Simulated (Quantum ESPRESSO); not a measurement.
# Near-edge structure at the Mg K edge of Mg (Magnesium, P6_3/mmc)

Aim: the near-edge shape at the Mg K edge of Mg (Magnesium, P6_3/mmc), and what the core hole does to it.

Method: X-ray absorption near-edge structure, plane-wave PAW PBE, one-electron final states by a Lanczos continued fraction, in Quantum ESPRESSO 7.5.

### 1. Set-up

It takes space group P6_3/mmc (No. 194, hexagonal). Conventional cell: a = 3.209 Å, b = 3.209 Å, c = 5.210 Å, α = 90.00°, β = 90.00°, γ = 120.00°. Nearest to Mg lie 12 Mg at 3.20 to 3.21 Å.

As a file:

```cif
data_structure
_symmetry_space_group_name_H-M 'P 1'
_symmetry_Int_Tables_number 1
_cell_length_a 3.2093
_cell_length_b 3.2093
_cell_length_c 5.2103
_cell_angle_alpha 90.000
_cell_angle_beta 90.000
_cell_angle_gamma 120.000
_cell_volume 46.47
loop_
_atom_site_label
_atom_site_type_symbol
_atom_site_fract_x
_atom_site_fract_y
_atom_site_fract_z
_atom_site_occupancy
Mg1 Mg 0.66667 0.33333 0.75000 1
Mg2 Mg 0.33333 0.66667 0.25000 1
```

### 2. The field without a hole

A plain self-consistent run shows whether there is a gap, which decides the set-up of the core-hole run.

The PAW data sets are made with ld1.x, with reconstruction data.

File scf.in:

```
&control
   calculation='scf', prefix='x', pseudo_dir='../pp', outdir='tmp', tprnfor=.true.
/
&system
   ibrav=0, nat=2, ntyp=2, nbnd=6
   ecutwfc=40, ecutrho=220
   occupations='smearing', smearing='mv', degauss=0.015
/
&electrons
   conv_thr=2.0e-08, electron_maxstep=120
   mixing_beta=0.5
/
ATOMIC_SPECIES
Mg3 1.0 Mg.pbe-nx-kjpaw.UPF
Mg 1.0 Mg.pbe-nx-kjpaw.UPF
CELL_PARAMETERS angstrom
  3.20930000 0.00000000 0.00000000
  -1.60465000 2.77933533 0.00000000
  0.00000000 0.00000000 5.21030000
ATOMIC_POSITIONS crystal
Mg3  0.66666667 0.33333333 0.75000000
Mg   0.33333333 0.66666667 0.25000000
K_POINTS automatic
10 10 5 0 0 0
```

Run with:

```bash
OMP_NUM_THREADS=1 mpirun --oversubscribe --bind-to none -np 4 pw.x -nk 4 -in scf.in > scf.out
```

Output:

```text
     [... banner and references ...]
using ibrav=0 with symmetry is DISCOURAGED, use correct ibrav instead

     G-vector sticks info
     --------------------

     Using Slab Decomposition

     bravais-lattice index     =            0
     lattice parameter (alat)  =       6.0647  a.u.
     unit-cell volume          =     313.6249 (a.u.)^3
     number of atoms/cell      =            2
     number of atomic types    =            2
     number of electrons       =         4.00
     number of Kohn-Sham states=            6
     kinetic-energy cutoff     =      40.0000  Ry
     charge density cutoff     =     220.0000  Ry
     scf convergence threshold =      2.0E-08
     mixing beta               =       0.5000
     number of iterations used =            8  plain     mixing
     Exchange-correlation= SLA  PW   PBX  PBC
                           (   1   4   3   4   0   0   0)

     celldm(1)=   6.064698  celldm(2)=   0.000000  celldm(3)=   0.000000
     celldm(4)=   0.000000  celldm(5)=   0.000000  celldm(6)=   0.000000

     crystal axes: (cart. coord. in units of alat)
               a(1) = (   1.000000   0.000000   0.000000 )
               a(2) = (  -0.500000   0.866025   0.000000 )
               a(3) = (   0.000000   0.000000   1.623500 )

     reciprocal axes: (cart. coord. in units 2 pi/alat)
               b(1) = (  1.000000  0.577350 -0.000000 )
               b(2) = (  0.000000  1.154701  0.000000 )
               b(3) = (  0.000000 -0.000000  0.615953 )

     PseudoPot. #1 for Mg:     Pseudo is Projector augmented-wave + core cor, Zval =  2.0

     PseudoPot. #2 for Mg:     Pseudo is Projector augmented-wave + core cor, Zval =  2.0

     atomic species   valence    mass     pseudopotential
     Mg3               2.00     1.00000     Mg( 1.00)
     Mg                2.00     1.00000     Mg( 1.00)

     12 Sym. Ops. (no inversion) found ( 6 have fractional translation)

   Cartesian axes

     site n.     atom                  positions (alat units)
         1        Mg3    tau(   1) = (   0.5000000   0.2886751   1.2176253  )
         2        Mg     tau(   2) = (  -0.0000000   0.5773503   0.4058751  )

     number of k points=    42  Marzari-Vanderbilt smearing, width (Ry)=  0.0150
                       cart. coord. in units 2pi/alat
        k(    1) = (   0.0000000   0.0000000   0.0000000), wk =   0.0040000
        k(    2) = (   0.0000000   0.0000000   0.1231906), wk =   0.0080000
        k(    3) = (   0.0000000   0.0000000   0.2463812), wk =   0.0080000
        k(    4) = (   0.0000000   0.1154701   0.0000000), wk =   0.0240000
        k(    5) = (   0.0000000   0.1154701   0.1231906), wk =   0.0480000
[...]
k(   40) = (   0.3000000   0.5196152   0.0000000), wk =   0.0240000
        k(   41) = (   0.3000000   0.5196152   0.1231906), wk =   0.0480000
        k(   42) = (   0.3000000   0.5196152   0.2463812), wk =   0.0480000

     Dense  grid:    17333 G-vectors     FFT dimensions: (  30,  30,  48)

     Smooth grid:    10695 G-vectors     FFT dimensions: (  25,  25,  40)

     Initial potential from superposition of free atoms

     starting charge       3.9982, renormalised to       4.0000
     Starting wfcs are    8 randomized atomic wfcs
     Checking if some PAW data can be deallocated...

     per-process dynamical memory:    32.1 Mb

     Self-consistent Calculation

     iteration #  1     ecut=    40.00 Ry     beta= 0.50
     Davidson diagonalization with overlap
     ethr =  1.00E-02,  avg # of iterations =  4.0

     Threshold (ethr) on eigenvalues was too large:
     Diagonalizing with lowered threshold

     Davidson diagonalization with overlap
     ethr =  1.72E-04,  avg # of iterations =  3.8

     total energy              =     -67.23285233 Ry
     estimated scf accuracy    <       0.00713137 Ry

     iteration #  2     ecut=    40.00 Ry     beta= 0.50
     Davidson diagonalization with overlap
     ethr =  1.78E-04,  avg # of iterations =  1.0

     total energy              =     -67.23261454 Ry
     estimated scf accuracy    <       0.00175815 Ry

     iteration #  3     ecut=    40.00 Ry     beta= 0.50
     Davidson diagonalization with overlap
     ethr =  4.40E-05,  avg # of iterations =  1.5

     total energy              =     -67.23262642 Ry
     estimated scf accuracy    <       0.00000096 Ry

     iteration #  4     ecut=    40.00 Ry     beta= 0.50
     Davidson diagonalization with overlap
     ethr =  2.40E-08,  avg # of iterations =  5.3

     total energy              =     -67.23262697 Ry
     estimated scf accuracy    <       0.00000013 Ry

     iteration #  5     ecut=    40.00 Ry     beta= 0.50
     Davidson diagonalization with overlap
     ethr =  3.35E-09,  avg # of iterations =  1.1

     End of self-consistent calculation

          k = 0.0000 0.0000 0.0000 (  1315 PWs)   bands (ev):

    -3.3540   1.8679   2.2837  14.3940  14.4829  14.4830

          k = 0.0000 0.0000 0.1232 (  1322 PWs)   bands (ev):

    -3.1315   0.1434   4.3937  13.2700  14.6333  14.6333

          k = 0.0000 0.0000 0.2464 (  1316 PWs)   bands (ev):

    -2.4671  -1.3701   7.0617  10.0653  15.0182  15.0183

          k = 0.0000 0.1155 0.0000 (  1335 PWs)   bands (ev):

    -3.1585   2.0463   2.4738  11.6166  12.9631  13.7710

          k = 0.0000 0.1155 0.1232 (  1332 PWs)   bands (ev):

    -2.9365   0.3314   4.5720  11.7741  13.1464  13.3797

[...]
k = 0.0000-0.5774 0.0000 (  1336 PWs)   bands (ev):

[...]
k = 0.0000-0.5774 0.1232 (  1346 PWs)   bands (ev):

[...]
k = 0.0000-0.5774 0.2464 (  1348 PWs)   bands (ev):

[...]
k = 0.3000 0.5196 0.0000 (  1358 PWs)   bands (ev):

     1.7792   3.5738   3.5968   6.6801   7.4151   8.2798

          k = 0.3000 0.5196 0.1232 (  1356 PWs)   bands (ev):

     1.9859   3.7057   3.7947   5.3420   6.9420   7.1397

          k = 0.3000 0.5196 0.2464 (  1347 PWs)   bands (ev):

     2.5926   3.4828   4.3522   4.6585   5.6814   5.8457

     the Fermi energy is     3.5847 ev

!    total energy              =     -67.23262697 Ry
     total all-electron energy =      -801.341041 Ry
     estimated scf accuracy    <          6.8E-09 Ry
     smearing contrib. (-TS)   =      -0.00065649 Ry
     internal energy E=F+TS    =     -67.23197049 Ry

     The total energy is F=E-TS. E is the sum of the following terms:
     one-electron contribution =       2.82255991 Ry
     hartree contribution      =       0.00709262 Ry
     xc contribution           =      -8.29935960 Ry
     ewald contribution        =      -4.28465293 Ry
     one-center paw contrib.   =     -57.47761048 Ry

     convergence has been achieved in   5 iterations

     Forces acting on atoms (cartesian axes, Ry/au):

     atom    1 type  1   force =     0.00000000    0.00000000    0.00000000
     atom    2 type  2   force =    -0.00000000    0.00000000    0.00000000

     Total force =     0.000000     Total SCF correction =     0.000000

     XML data file, charge density, pseudopotentials, collected wavefunctions

=------------------------------------------------------------------------------=
   JOB DONE.
=------------------------------------------------------------------------------=
```

It took 3.8 s on 4 MPI ranks of Intel Xeon Platinum 8124M at 3.00GHz (Skylake/Cascade Lake), shared host; peak memory 0.07 GiB; 14 s of CPU time.

Absorbing atoms carry a label of their own (element plus a letter or digit), as the spectrum program needs them as separate species.

The mesh shows no gap, so the system is treated as a metal and the core electron is put at the Fermi level (neutral cell).

### 3. Spectrum without a core hole, Mg atom 1

Without a hole the spectrum is the empty density of states of the right symmetry on the absorber, weighted by matrix elements. It needs only the small cell and serves as the baseline.

The absorber has 6 Mg at 3.20 Å and 6 Mg at 3.21 Å (anticuboctahedral, as in hcp, site symmetry -6m2).

File xspectra.in:

```
&input_xspectra
   calculation='xanes_dipole', edge='K'
   prefix='x', outdir='tmp', xiabs=1, xe0=3.5847
   xonly_plot=.false., x_save_file='xanes.sav'
   xniter=3000, xcheck_conv=20, xerror=0.005
   xcoordcrys=.false., xepsilon(1)=1, xepsilon(2)=0, xepsilon(3)=0
/
&plot
   xnepoint=413, xemin=-10, xemax=45, terminator=.true., cut_occ_states=.true.
   xgamma=0.4
/
&pseudos
   filecore='../Mg.wfc'
/
&cut_occ
   cut_desmooth=0.1, cut_stepl=0.05, cut_stepu=0.05, cut_ierror=1e-5
/
11 11 6 0 0 0
```

Run with:

```bash
OMP_NUM_THREADS=1 mpirun --oversubscribe --bind-to none -np 4 xspectra.x -nk 4 -in xspectra.in > xspectra.out
```

Output:

```text
     [... banner and references ...]
Reading input_file

     calculation: xanes_dipole

     xepsilon  [cartesian coordinates]:   1.000000   0.000000   0.000000

     xonly_plot: FALSE
        => complete calculation: Lanczos + spectrum plot

     filecore (core-wavefunction file): ../Mg.wfc

     main plot parameters:
        cut_occ_states: TRUE
        gamma_mode:  constant
        -> using xgamma [eV]:  0.40
        xemin [eV]: -10.00
        xemax [eV]:  45.00
        xnepoint:  413
        xe0 [eV]:   3.584700 (energy zero read in input file)

[...]
Results of STEP 1 successfully written in x_save_file
     x_save_file name:
     ->  xanes.sav
     x_save_file version:  2

     ... End STEP 1 ...

     ... Begin STEP 2 ...

     The spectrum is calculated using the following parameters:
        xe0 [eV]:    3.5847
        the occupied states are elimintate from the spectrum
        xemin [eV]: -10.00
        xemax [eV]:  45.00
        xnepoint:  413
        constant broadening parameter [eV]:    0.400
        Core level energy [eV]:  -1303.
         (from electron binding energy of neutral atoms in X-ray data booklet)

     Cross-section successfully written in xanes.dat

     ... End STEP 2 ...

                                END JOB XSpectra
```

Run time: 58 s. Hardware: 4 MPI ranks; peak memory 0.1 GiB.

The Mg K spectrum, Mg atom 1, no core hole (energy from the energy zero of the input (xe0, at the border of filled and empty states); intensity scaled to a mean of 1 over the first 20 eV; the points at xe0, where the cut of filled states can leave a spike, are interpolated; polarised curves are means over the symmetry-equivalent atoms):

| E (eV) | isotropic | ε ⊥ c | ε ∥ c |
| --- | --- | --- | --- |
| -2.00 | 0.04 | 0.04 | 0.04 |
| -1.25 | 0.06 | 0.06 | 0.06 |
| -0.50 | 0.11 | 0.11 | 0.12 |
| 0.25 | 0.35 | 0.34 | 0.36 |
| 1.00 | 0.48 | 0.47 | 0.51 |
| 1.75 | 0.52 | 0.52 | 0.52 |
| 2.50 | 0.58 | 0.56 | 0.61 |
| 3.25 | 0.69 | 0.69 | 0.69 |
| 4.00 | 0.66 | 0.66 | 0.67 |
| 4.75 | 0.69 | 0.68 | 0.72 |
| 5.50 | 0.68 | 0.68 | 0.66 |
| 6.25 | 0.83 | 0.85 | 0.78 |
| 7.00 | 0.89 | 0.95 | 0.77 |
| 7.75 | 0.96 | 1.00 | 0.88 |
| 8.50 | 0.99 | 1.02 | 0.95 |
| 9.25 | 1.01 | 0.95 | 1.14 |
| 10.00 | 1.16 | 1.09 | 1.30 |
| 10.75 | 1.08 | 1.03 | 1.16 |
| 11.50 | 1.05 | 1.00 | 1.14 |
| 12.25 | 1.17 | 1.18 | 1.16 |
| 13.00 | 1.29 | 1.35 | 1.17 |
| 13.75 | 1.34 | 1.38 | 1.25 |
| 14.50 | 1.43 | 1.41 | 1.45 |
| 15.25 | 1.38 | 1.37 | 1.40 |
| 16.00 | 1.36 | 1.37 | 1.32 |
| 16.75 | 1.44 | 1.44 | 1.43 |
| 17.50 | 1.30 | 1.36 | 1.18 |
| 18.25 | 1.25 | 1.29 | 1.19 |
| 19.00 | 1.27 | 1.29 | 1.24 |
| 19.75 | 1.11 | 1.08 | 1.16 |
| 20.50 | 0.93 | 0.91 | 0.99 |
| 21.25 | 0.96 | 0.90 | 1.06 |
| 22.00 | 0.77 | 0.75 | 0.80 |
| 22.75 | 0.64 | 0.61 | 0.69 |
| 23.50 | 0.55 | 0.48 | 0.68 |
| 24.25 | 0.49 | 0.46 | 0.56 |
| 25.00 | 0.58 | 0.51 | 0.71 |
| 25.75 | 0.61 | 0.53 | 0.76 |
| 26.50 | 0.74 | 0.70 | 0.81 |
| 27.25 | 0.79 | 0.82 | 0.72 |
| 28.00 | 1.01 | 1.16 | 0.72 |
| 28.75 | 0.98 | 1.06 | 0.82 |
| 29.50 | 1.14 | 1.22 | 0.97 |
| 30.25 | 1.29 | 1.36 | 1.16 |
| 31.00 | 1.32 | 1.41 | 1.15 |
| 31.75 | 1.29 | 1.44 | 0.98 |

Main maxima below 24 eV (height): 3.2 eV (0.70), 10.3 eV (1.20), 13.1 eV (1.29), 14.2 eV (1.50), 16.7 eV (1.46), 17.9 eV (1.33) and 19.2 eV (1.29). A K edge sees empty p states on the absorber.

### 4. Another broadening

The final state's lifetime shortens with energy, so measured features broaden above the edge; the saved Lanczos coefficients are redrawn with a width that grows.

File xspectra_plot.in:

```
&input_xspectra
   calculation='xanes_dipole', edge='K'
   prefix='x', outdir='tmp', xiabs=1, xe0=3.5847
   xonly_plot=.true., x_save_file='xanes.sav'
   xniter=3000, xcheck_conv=20, xerror=0.005
   xcoordcrys=.false., xepsilon(1)=1, xepsilon(2)=0, xepsilon(3)=0
/
&plot
   xnepoint=413, xemin=-10, xemax=45, terminator=.true., cut_occ_states=.true.
   gamma_mode='variable', gamma_energy(1)=4, gamma_energy(2)=25, gamma_value(1)=0.3, gamma_value(2)=2.5
/
&pseudos
   filecore='../Mg.wfc'
/
&cut_occ
   cut_desmooth=0.1, cut_stepl=0.05, cut_stepu=0.05, cut_ierror=1e-5
/
11 11 6 0 0 0
```

Run with:

```bash
OMP_NUM_THREADS=1 xspectra.x -in xspectra_plot.in > xspectra_plot.out
```

Output:

```text
     [... banner and references ...]
Reading input_file
     -------------------------------------------------------------------------

     calculation: xanes_dipole

     xonly_plot: TRUE
        => only the spectrum plot

     main plot parameters:
        cut_occ_states: TRUE
        gamma_mode:  variable
        -> first, constant up to point ( 4.00, 0.30) [eV]
        -> then, linear up to point (25.00, 2.50) [eV]
        -> finally, constant up to xemax
        xemin [eV]: -10.00
        xemax [eV]:  45.00
        xnepoint:  413
[...]
xemin [eV]: -10.00
        xemax [eV]:  45.00
        xnepoint:  413
        energy-dependent broadening parameter:
         -> first, constant up to point ( 4.00, 0.30) [eV]
         -> then, linear up to point (25.00, 2.50) [eV]
         -> finally, constant up to xemax
        Core level energy [eV]:  -1303.
         (from electron binding energy of neutral atoms in X-ray data booklet)

     Cross-section successfully written in xanes.dat

     -------------------------------------------------------------------------
                                END JOB XSpectra
     -------------------------------------------------------------------------
[key lines of the parts left out:]
Fermi level [eV]:   3.8933
```

It took 17 s on 1 MPI rank; peak memory 0.08 GiB.

With a Lorentzian half width 0.3 eV up to 4 eV, rising linearly to 2.5 eV at 25 eV, the maxima are 1.3 eV (0.56), 3.2 eV (0.77), 5.1 eV (0.79), 6.2 eV (0.86), 10.3 eV (1.14) and 14.6 eV (1.34).

### 5. Supercell without a hole, the energy reference

The photon energy needs a difference of total energies, so the cell and mesh of the coming hole run are first run without a hole.

File scf.in:

```
&control
   calculation='scf', prefix='x', pseudo_dir='../pp', outdir='tmp', tprnfor=.true.
/
&system
   ibrav=0, nat=6, ntyp=1, nbnd=10
   ecutwfc=40, ecutrho=220
   occupations='smearing', smearing='mv', degauss=0.015
/
&electrons
   conv_thr=6.0e-08, electron_maxstep=120
   mixing_beta=0.5
/
ATOMIC_SPECIES
Mg 1.0 Mg.pbe-nx-kjpaw.UPF
CELL_PARAMETERS angstrom
  -4.81395000 2.77933533 0.00000000
  -4.81395000 -2.77933533 0.00000000
  3.20930000 0.00000000 5.21030000
ATOMIC_POSITIONS crystal
Mg   0.25000000 0.91666667 0.75000000
Mg   0.58333333 0.25000000 0.75000000
Mg   0.91666667 0.58333333 0.75000000
Mg   0.41666667 0.75000000 0.25000000
Mg   0.75000000 0.08333333 0.25000000
Mg   0.08333333 0.41666667 0.25000000
K_POINTS automatic
6 6 6 0 0 0
```

Run with:

```bash
OMP_NUM_THREADS=1 mpirun --oversubscribe --bind-to none -np 4 pw.x -nk 4 -in scf.in > scf.out
```

Output:

```text
     [... banner and references ...]
[banner, memory and clock lines left out]
Found identity + (  0.3333  0.3333  0.0000) symmetry
     This is a supercell, fractional translations are disabled
     using ibrav=0 with symmetry is DISCOURAGED, use correct ibrav instead

     G-vector sticks info

     bravais-lattice index     =            0
     lattice parameter (alat)  =      10.5044  a.u.
     unit-cell volume          =     940.8748 (a.u.)^3
[...]
atom    3 type  1   force =     0.00000048    0.00000047   -0.00000064
     atom    4 type  1   force =    -0.00000017    0.00000065    0.00000064
     atom    5 type  1   force =     0.00000065   -0.00000018    0.00000064
     atom    6 type  1   force =    -0.00000048   -0.00000047    0.00000064

     Total force =     0.000002     Total SCF correction =     0.000002
     SCF correction compared to forces is large: reduce conv_thr to get better values

     XML data file, charge density, pseudopotentials, collected wavefunctions
[key lines of the parts left out:]
!    total energy              =    -201.69850162 Ry
the Fermi energy is     3.5674 ev
convergence has been achieved in   5 iterations
```

Wall time 14 s (4 MPI ranks); peak memory 0.13 GiB; 56 s of CPU time.

Reference energy: -32708.409 eV with the cores included.

(Part 1 of 4 ends here.)

[Banner, clock and machine lines of the logs are left out without a mark of their own.]

[Logs are printed without paths, hosts, clocks, repeated set-up lines and the standing remarks that a program may print on its own settings, such as how far it seeks lower states.]

[Hosts, paths, dates, database ids (printed as entryN), source tags and the programs' standing remarks are cut or masked in the printed files.]

[Lists of maxima count a maximum above −3 eV only where it reaches 4 % of the highest in the window and stands out from its surroundings by 2 % of it (1.5 % where it reaches 55 %); shoulders and weaker maxima are passed over, and of the rest the first, up to two pre-edge ones and the few strongest are named.]
